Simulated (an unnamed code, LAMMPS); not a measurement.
# Glassy 67P2O5-33MgO (mol %) (80 atoms): a short ab initio trajectory, part 2 of 3

Aim: follow glassy 67P2O5-33MgO (mol %) (80 atoms) for a short time with forces from DFT, then look at structure and electrons in the last frame.

unnamed code; Kohn-Sham DFT, PBE, PAW (set soft_2), plane waves.

The cell: 20 P, 5 Mg and 55 O. The quench rate of 25 K/ps is orders of magnitude faster than experiment. The network of bonds at the start is that of the classical potential that made the cell. The Brillouin zone is sampled at Γ only, in a cell whose shortest periodic width is 10 Å.

So far. Step 3 (Dynamics at 400 K): Over the second half of 347 fs the temperature averages 438 K with swings of 30 K r.m.s. From first frame to last O has the largest mean square displacement, 0.26 Å² at the end; the farthest move is 1.13 Å. The count of bonds goes from 106 in the first frame to 108 in the last, by one set of cutoffs: 2 pairs passed out of them and 4 came within. The run spans 0.35 ps, too short for its means to be equilibrium values.

**4. Local order late in the run**

The g(r) is a mean over the second half; what follows it is taken at the last frame.

Density 2.93 g/cm³, 11.50 Å³ an atom.

Mean of 14 frames. g(r), total and by pair (bins of 0.2 Å):

| r (Å) | total | O-O | O-P | O-Mg | P-P | P-Mg | Mg-Mg |
| --- | --- | --- | --- | --- | --- | --- | --- |
| 1.40 | 0.98 | 0.00 | 2.85 | 0.00 | 0.00 | 0.00 | 0.00 |
| 1.60 | 2.53 | 0.00 | 7.36 | 0.00 | 0.00 | 0.00 | 0.00 |
| 1.80 | 0.38 | 0.00 | 0.91 | 0.83 | 0.00 | 0.00 | 0.00 |
| 2.00 | 0.39 | 0.00 | 0.05 | 4.38 | 0.00 | 0.00 | 0.00 |
| 2.20 | 0.28 | 0.24 | 0.02 | 1.92 | 0.00 | 0.00 | 0.00 |
| 2.40 | 0.96 | 1.94 | 0.02 | 0.45 | 0.00 | 0.00 | 0.00 |
| 2.60 | 1.48 | 3.08 | 0.03 | 0.08 | 0.00 | 0.00 | 0.00 |
| 2.80 | 0.73 | 1.27 | 0.20 | 0.29 | 0.42 | 0.33 | 0.00 |
| 3.00 | 1.02 | 1.11 | 0.54 | 0.44 | 3.50 | 1.12 | 3.18 |
| 3.20 | 1.00 | 0.77 | 1.10 | 0.67 | 1.42 | 3.47 | 0.60 |
| 3.40 | 0.98 | 0.78 | 1.18 | 0.95 | 0.30 | 3.31 | 1.42 |
| 3.60 | 0.94 | 0.71 | 1.37 | 0.96 | 0.53 | 0.51 | 0.98 |
| 3.80 | 1.05 | 0.55 | 1.71 | 1.26 | 1.02 | 0.54 | 1.98 |
| 4.00 | 1.15 | 0.73 | 1.81 | 1.38 | 0.67 | 0.81 | 1.18 |
| 4.20 | 1.03 | 0.86 | 1.14 | 1.44 | 1.15 | 1.27 | 0.24 |
| 4.40 | 1.12 | 1.20 | 0.82 | 1.64 | 1.48 | 1.01 | 0.63 |
| 4.60 | 1.06 | 1.29 | 0.66 | 1.19 | 1.39 | 1.06 | 1.08 |
| 4.80 | 0.97 | 1.23 | 0.63 | 0.83 | 1.21 | 0.65 | 0.82 |

Bonds by pair of elements; cutoffs follow the first minimum of g(r), held within bounds set by covalent radii, and pairs that aren't listed don't count as bonded:

| pair A-B | cutoff (Å) | bonds | mean length (Å) | spread (Å) | shortest (Å) | B about A | A about B |
| --- | --- | --- | --- | --- | --- | --- | --- |
| O-P | 2.11 | 83 | 1.58 | 0.092 | 1.44 | 1.51 | 4.15 |
| O-Mg | 2.58 | 25 | 2.10 | 0.185 | 1.84 | 0.455 | 5 |

How many atoms have how many bonded neighbours:

| element | mean | 1 | 2 | 3 | 4 | 5 | 6 |
| --- | --- | --- | --- | --- | --- | --- | --- |
| Mg | 5 | 0 | 0 | 0 | 1 | 3 | 1 |
| O | 1.96 | 8 | 42 | 4 | 1 | 0 | 0 |
| P | 4.15 | 0 | 0 | 0 | 17 | 3 | 0 |

Bond angles, per cent of each kind in bins of 5°:

| angle (°) | O-P-O | O-Mg-O | P-O-P | Mg-O-P |
| --- | --- | --- | --- | --- |
| 65–70 | 0.0 | 2.0 | 0.0 | 0.0 |
| 70–75 | 0.0 | 2.0 | 0.0 | 0.0 |
| 75–80 | 0.8 | 15.7 | 0.0 | 0.0 |
| 80–85 | 3.0 | 5.9 | 0.0 | 0.0 |
| 85–90 | 2.3 | 9.8 | 0.0 | 0.0 |
| 90–95 | 6.1 | 15.7 | 0.0 | 0.0 |
| 95–100 | 11.4 | 7.8 | 0.0 | 0.0 |
| 100–105 | 15.2 | 3.9 | 0.0 | 0.0 |
| 105–110 | 17.4 | 5.9 | 0.0 | 0.0 |
| 110–115 | 22.0 | 3.9 | 0.0 | 16.0 |
| 115–120 | 9.8 | 0.0 | 3.6 | 4.0 |
| 120–125 | 5.3 | 2.0 | 0.0 | 12.0 |
| 125–130 | 3.0 | 3.9 | 7.1 | 16.0 |
| 130–135 | 1.5 | 3.9 | 10.7 | 20.0 |
| 135–140 | 0.0 | 0.0 | 14.3 | 4.0 |
| 140–145 | 0.0 | 2.0 | 35.7 | 4.0 |
| 145–150 | 0.0 | 2.0 | 7.1 | 8.0 |
| 150–155 | 0.0 | 7.8 | 0.0 | 0.0 |
| 155–160 | 0.0 | 2.0 | 10.7 | 0.0 |
| 160–165 | 0.8 | 2.0 | 0.0 | 8.0 |
| 165–170 | 0.0 | 2.0 | 7.1 | 4.0 |
| 170–175 | 0.8 | 0.0 | 3.6 | 4.0 |
| 175–180 | 0.8 | 0.0 | 0.0 | 0.0 |

Bond angles (no mean is given where the spread exceeds 20°):

| angle | count | mean (°) | spread (°) |
| --- | --- | --- | --- |
| O-P-O | 132 | 109 | 14.1 |
| O-Mg-O | 51 | - | - |
| P-O-P | 28 | 144 | 12.1 |
| Mg-O-P | 25 | 134 | 17.4 |
| Mg-O-Mg | 7 | 100 | 14.7 |

Oxygen atoms by the number of network formers (Si, P, Ge, B, Al, As, Ga) bound to them:

| network formers bound to O | O atoms | per cent |
| --- | --- | --- |
| 0 | 0 | 0 |
| 1 | 27 | 49.1 |
| 2 | 28 | 50.9 |

Network units: each former by its oxygen neighbours and how many of them bridge to another former:

| former | O neighbours | bridging O | atoms |
| --- | --- | --- | --- |
| P | 4 | 1 | 1 |
| P | 4 | 2 | 7 |
| P | 4 | 3 | 8 |
| P | 4 | 4 | 1 |
| P | 5 | 4 | 2 |
| P | 5 | 5 | 1 |

Bond length by coordination (bonds to H left out):

| element | coordination | atoms | mean bond length (Å) |
| --- | --- | --- | --- |
| Mg | 4 | 1 | 1.98 |
| Mg | 5 | 3 | 2.1 |
| Mg | 6 | 1 | 2.17 |
| O | 1 | 8 | 1.48 |
| O | 2 | 42 | 1.66 |
| O | 3 | 4 | 1.97 |
| O | 4 | 1 | 2.17 |
| P | 4 | 17 | 1.56 |
| P | 5 | 3 | 1.65 |

Rings of the network by King's shortest-path rule, up to 12 atoms, one path for each pair of neighbours; H, halogens, alkali and alkaline-earth atoms are left out, and the last column divides by all other atoms, bonded or not:

| ring size (atoms) | rings | per network atom |
| --- | --- | --- |
| 8 | 1 | 0.013 |
| 10 | 2 | 0.027 |
| 12 | 1 | 0.013 |

For some of the pairs, g(r) has its first main peak near 2.5 Å (O-O), 1.6 Å (O-P), 2.0 Å (O-Mg), 3.0 Å (P-P) and 3.2 Å (P-Mg). Counting bonds as in the table, 60 % of Mg atoms have 5, 76 % of O atoms have 2 and 85 % of P atoms have 4 bonded neighbours. The O-P-O angle averages 109° with a spread of 14°. 51 % of the oxygens bridge two formers (P) and 49 % are non-bridging. The commonest P unit has 4 oxygens, 3 of them shared with other formers (8 of 20 atoms). Rings of 10 atoms are the most common (50 % of those counted); sizes run from 8 to 12, where the search stops.

**5. Single point at the last frame**

The last frame is solved once more, with the analyses that the dynamics left out.

input.yaml reads:

```yaml
crystal:
  lattice:
    - [9.7256, 0.0, 0.0]
    - [0.0, 9.7256, 0.0]
    - [0.0, 0.0, 9.7256]
  atoms:
    - { symbol: P, position: [0.34147, 0.36356, 0.17791] }
    - { symbol: P, position: [0.08041, 0.04243, 0.93524] }
    - { symbol: P, position: [0.01061, 0.43889, 0.6258] }
    - { symbol: P, position: [0.63009, 0.43216, 0.26773] }
    - { symbol: P, position: [0.35339, 0.24301, 0.65523] }
    - { symbol: P, position: [0.5406, 0.04315, 0.52954] }
    - { symbol: P, position: [0.6841, 0.37486, 0.78244] }
    - { symbol: P, position: [0.30344, 0.65779, 0.35767] }
    - { symbol: P, position: [0.36184, 0.07667, 0.05766] }
    - { symbol: P, position: [0.32956, 0.52912, 0.64791] }
    - { symbol: P, position: [0.777, 0.73158, 0.41105] }
    - { symbol: P, position: [0.33348, 0.58142, 0.94883] }
    - { symbol: P, position: [0.81864, 0.20422, 0.19264] }
    - { symbol: P, position: [0.09645, 0.94725, 0.62355] }
    - { symbol: P, position: [0.96539, 0.34233, 0.92454] }
    - { symbol: P, position: [0.48702, 0.807, 0.72585] }
    - { symbol: P, position: [0.32295, 0.96323, 0.33342] }
    - { symbol: P, position: [0.7661, 0.66813, 0.72411] }
    - { symbol: P, position: [0.66259, 0.00702, 0.00267] }
    - { symbol: P, position: [0.00552, 0.59299, 0.27606] }
    - { symbol: Mg, position: [0.11802, 0.22291, 0.40049] }
    - { symbol: Mg, position: [0.0194, 0.66659, 0.95216] }
    - { symbol: Mg, position: [0.97436, 0.92357, 0.25036] }
    - { symbol: Mg, position: [0.58513, 0.68682, 0.14651] }
    - { symbol: Mg, position: [0.83964, 0.18977, 0.54443] }
    - { symbol: O, position: [0.55341, 0.33481, 0.85207] }
    - { symbol: O, position: [0.59982, 0.47602, 0.41067] }
    - { symbol: O, position: [0.6985, 0.10759, 0.13378] }
    - { symbol: O, position: [0.03187, 0.44921, 0.24973] }
    - { symbol: O, position: [0.05515, 0.96921, 0.80231] }
    - { symbol: O, position: [0.71762, 0.29613, 0.28828] }
    - { symbol: O, position: [0.48916, 0.15176, 0.63224] }
    - { symbol: O, position: [0.49703, 0.09139, 0.9808] }
    - { symbol: O, position: [0.50074, 0.35161, 0.17998] }
    - { symbol: O, position: [0.22465, 0.6894, 0.95279] }
    - { symbol: O, position: [0.73697, 0.29827, 0.66093] }
    - { symbol: O, position: [0.51652, 0.8986, 0.58513] }
    - { symbol: O, position: [0.91004, 0.14086, 0.29727] }
    - { symbol: O, position: [0.80662, 0.3796, 0.89073] }
    - { symbol: O, position: [0.42128, 0.39514, 0.62744] }
    - { symbol: O, position: [0.67876, 0.537, 0.7288] }
    - { symbol: O, position: [0.02256, 0.08155, 0.56922] }
    - { symbol: O, position: [0.27149, 0.2403, 0.53181] }
    - { symbol: O, position: [0.92712, 0.56127, 0.66609] }
    - { symbol: O, position: [0.29058, 0.45134, 0.04601] }
    - { symbol: O, position: [0.31144, 0.50675, 0.81] }
    - { symbol: O, position: [0.01913, 0.98531, 0.06188] }
    - { symbol: O, position: [0.97801, 0.70527, 0.1575] }
    - { symbol: O, position: [0.03725, 0.81102, 0.59359] }
    - { symbol: O, position: [0.67736, 0.52238, 0.15678] }
    - { symbol: O, position: [0.41807, 0.89077, 0.83031] }
    - { symbol: O, position: [0.68423, 0.06431, 0.48412] }
    - { symbol: O, position: [0.63415, 0.77044, 0.76942] }
    - { symbol: O, position: [0.47973, 0.62574, 0.96443] }
    - { symbol: O, position: [0.86744, 0.59752, 0.37146] }
    - { symbol: O, position: [0.30235, 0.20643, 0.13586] }
    - { symbol: O, position: [0.39575, 0.67812, 0.67909] }
    - { symbol: O, position: [0.29822, 0.21614, 0.79676] }
    - { symbol: O, position: [0.27666, 0.36431, 0.31728] }
    - { symbol: O, position: [0.85915, 0.70907, 0.84544] }
    - { symbol: O, position: [0.18477, 0.03169, 0.3288] }
    - { symbol: O, position: [0.24361, 0.0283, 0.96488] }
    - { symbol: O, position: [0.38848, 0.63431, 0.22434] }
    - { symbol: O, position: [0.0558, 0.19928, 0.92846] }
    - { symbol: O, position: [0.74639, 0.03555, 0.88092] }
    - { symbol: O, position: [0.16942, 0.49765, 0.60735] }
    - { symbol: O, position: [0.44084, 0.04852, 0.39256] }
    - { symbol: O, position: [0.38499, 0.96559, 0.18136] }
    - { symbol: O, position: [0.63718, 0.87233, 0.05791] }
    - { symbol: O, position: [0.8561, 0.86361, 0.39203] }
    - { symbol: O, position: [0.64233, 0.74341, 0.33022] }
    - { symbol: O, position: [0.98132, 0.34115, 0.5057] }
    - { symbol: O, position: [0.02936, 0.34043, 0.75587] }
    - { symbol: O, position: [0.1361, 0.6649, 0.35177] }
    - { symbol: O, position: [0.35843, 0.57628, 0.47738] }
    - { symbol: O, position: [0.03746, 0.47136, 0.96761] }
    - { symbol: O, position: [0.33519, 0.81602, 0.39783] }
    - { symbol: O, position: [0.7632, 0.70671, 0.56775] }
    - { symbol: O, position: [0.24941, 0.97068, 0.60315] }
    - { symbol: O, position: [0.89341, 0.28367, 0.08061] }
kpoints:
  mp_grid: { grid: [1, 1, 1] }
hamiltonian:
  xc: pbe
scf:
  occupations: { method: fixed }
output:
  forces: true
  stress: true
  populations: true
  dos:
    method: { smearing: { sigma: 0.15 } }
    de: 0.1
    projected: { site_lists: { Mg: [Mg], O: [O], P: [P] } }
  eigenvalues: true
  write_density: true
  write_potential: true
  volumetric_format: npy
  elf: true
```

Command:

```console
> dft run input.yaml --threads 4 --pin off --max-ram 8192MiB --backend cpu --events-out ev --progress --plain --runs-dir out
```

Numbers of over 12 decimals in the logs are rounded to 6 here.

The log of the run:

```text
[...]
Crystal: 80 atoms, lattice volume = 919.918 Å³
Basis set: ecut = 420 eV, 17941 PW (Γ), exchange–correlation on 144×144×144 points (8 copies of the dense FFT grid, shifted against one another)
Bands: 320, of which v1, the nominal top of the filled ones, is band 240 counted from 1 (239 counted from 0)
Symmetry: 1 space group operations
[...]
k-points: 1
[...]
SCF iter   1: F=—  HF=-55962.673430 eV  |F-HF|=—  |Δ(HF+E_count)|=         —  Δρ=4.83e-3  dr2=2.37e-1  ethr=1.77e-3  ⟨swp⟩=6.0  Hψ=1262  notcnv=0  defer=77
[...]
SCF iter  10: F=-55962.629934 eV  HF=-55962.629934 eV  |F-HF|=6.08e-9  |Δ(HF+E_count)|=   8.84e-8  Δρ=1.98e-6  dr2=3.01e-8  ethr=2.08e-11  ⟨swp⟩=25.0  Hψ=3733  notcnv=0
SCF 1 converged in 10 iterations: F = -55962.629934 eV  dr2 = 3.01e-8
[...]
SCF converged after 10 iterations
Free energy (F): -55962.629934 eV
[...]
Internal energy: -55962.629934 eV  (E = F + TS)
E sigma→0 (E₀):  -55962.629934 eV
Fermi energy:    5.719010 eV
[...]
--- Forces (eV/Å), atoms counted from 1 ---
  atom   1  P      0.25573061     0.50395256    -0.24790933
  atom   2  P      0.84314779     0.88718849    -0.13712091
  atom   3  P      1.71891996    -0.90714096     2.46434224
  atom   4  P     -1.87656758    -0.83553219     2.19994213
  atom   5  P     -0.90352794    -0.19042305     4.03031836
  atom   6  P      0.03922904     0.64245921    -0.36593563
  atom   7  P     -1.52702169    -0.37193157     0.49580319
  atom   8  P      0.78693933    -0.32070997    -2.18814626
  atom   9  P     -0.12499829     0.06620407    -0.30317232
  atom  10  P     -0.58982051    -1.01193259    -0.25607544
  atom  11  P     -0.84035779     1.72697319    -1.63708583
  atom  12  P      0.72503357     0.72247786     0.21068839
  atom  13  P     -2.12512268     1.62426840    -1.23731318
  atom  14  P      1.02282087     2.31405166    -0.95551619
[...]
atom  79  O     -0.72280720    -0.67564620     0.50665129
  atom  80  O     -0.26948629    -0.58965062     1.24276458
  max |Σ_I F_I| component: 1.08e-4 eV/Å
--- Stress (GPa, compression-positive) ---
        1.466004      -0.251381       0.502904
       -0.251383       6.158289       1.850287
        0.502900       1.850283       3.937273
  P = ⅓ Tr σ = 3.8539 GPa (38.539 kbar)
--- Band table (eV) ---
[...]
--- Löwdin populations: 80 sites ---
  site symbol       q [e]
     0      P      2.8441
     1      P      2.7382
     2      P      2.8514
[...]
79      O      6.7215
  spilling = 0.016520 (of n_electrons = 480.000000)
```

The job ended after 5 s (4 threads of AMD EPYC 9R45, shared host; peak memory 1.2 GiB).

The run gave:

```
free energy                                      : -55962.6299 eV
free energy per atom                             : -699.5329 eV/atom
SCF cycles                                       : 10
pressure                                         : 3.854 GPa
r.m.s. force component                           : 1.066 eV/Å
longest force                                    : 4.135 eV/Å
Fermi energy                                     : 5.719 eV
gap (highest filled to lowest empty level) : 2.626 eV
spilling of the projection                       : 0.01652
```

Neighbours are counted within 2.11 Å (O-P), 2.58 Å (O-Mg), the cutoffs taken from the dynamics.

Length of the force by element and coordination:

| element | coordination | atoms | mean length of the force (eV/Å) | spread | least | most |
| --- | --- | --- | --- | --- | --- | --- |
| Mg | all | 5 | 1.22 | 0.711 | 0.462 | 2.41 |
| Mg | 4 | 1 | 0.618 | 0 | 0.618 | 0.618 |
| Mg | 5 | 3 | 1.49 | 0.799 | 0.462 | 2.41 |
| Mg | 6 | 1 | 1.03 | 0 | 1.03 | 1.03 |
| O | all | 55 | 1.50 | 0.755 | 0.339 | 3.74 |
| O | 1 | 8 | 1.19 | 0.553 | 0.497 | 2.09 |
| O | 2 | 42 | 1.55 | 0.803 | 0.339 | 3.74 |
| O | 3 | 4 | 1.37 | 0.32 | 1.15 | 1.93 |
| O | 4 | 1 | 2.16 | 0 | 2.16 | 2.16 |
| P | all | 20 | 2.08 | 1.02 | 0.335 | 4.13 |
| P | 4 | 17 | 2.13 | 1.09 | 0.335 | 4.13 |
| P | 5 | 3 | 1.83 | 0.457 | 1.20 | 2.27 |

Löwdin charges by element and coordination (they lack the spilled electrons, 0.099 e an atom on average):

| element | coordination | atoms | mean charge (e) | spread | least | most |
| --- | --- | --- | --- | --- | --- | --- |
| Mg | all | 5 | 1.64 | 0.0058 | 1.63 | 1.65 |
| Mg | 4 | 1 | 1.65 | 0 | 1.65 | 1.65 |
| Mg | 5 | 3 | 1.64 | 0.0026 | 1.64 | 1.64 |
| Mg | 6 | 1 | 1.63 | 0 | 1.63 | 1.63 |
| O | all | 55 | -0.797 | 0.0979 | -1.01 | -0.645 |
| O | 1 | 8 | -0.807 | 0.0331 | -0.875 | -0.774 |
| O | 2 | 42 | -0.777 | 0.095 | -0.974 | -0.645 |
| O | 3 | 4 | -0.955 | 0.0432 | -1.01 | -0.892 |
| O | 4 | 1 | -0.920 | 0 | -0.920 | -0.920 |
| P | all | 20 | 2.18 | 0.0457 | 2.07 | 2.26 |
| P | 4 | 17 | 2.18 | 0.0484 | 2.07 | 2.26 |
| P | 5 | 3 | 2.19 | 0.0196 | 2.17 | 2.21 |

(Continued in part 3 of 3.)

[Logs are printed without paths, hosts, clocks, repeated set-up lines and the standing remarks that a program may print on its own settings, such as how far it seeks lower states.]

[Hosts, paths, dates, database ids (printed as entryN), source tags and the programs' standing remarks are cut or masked in the printed files.]
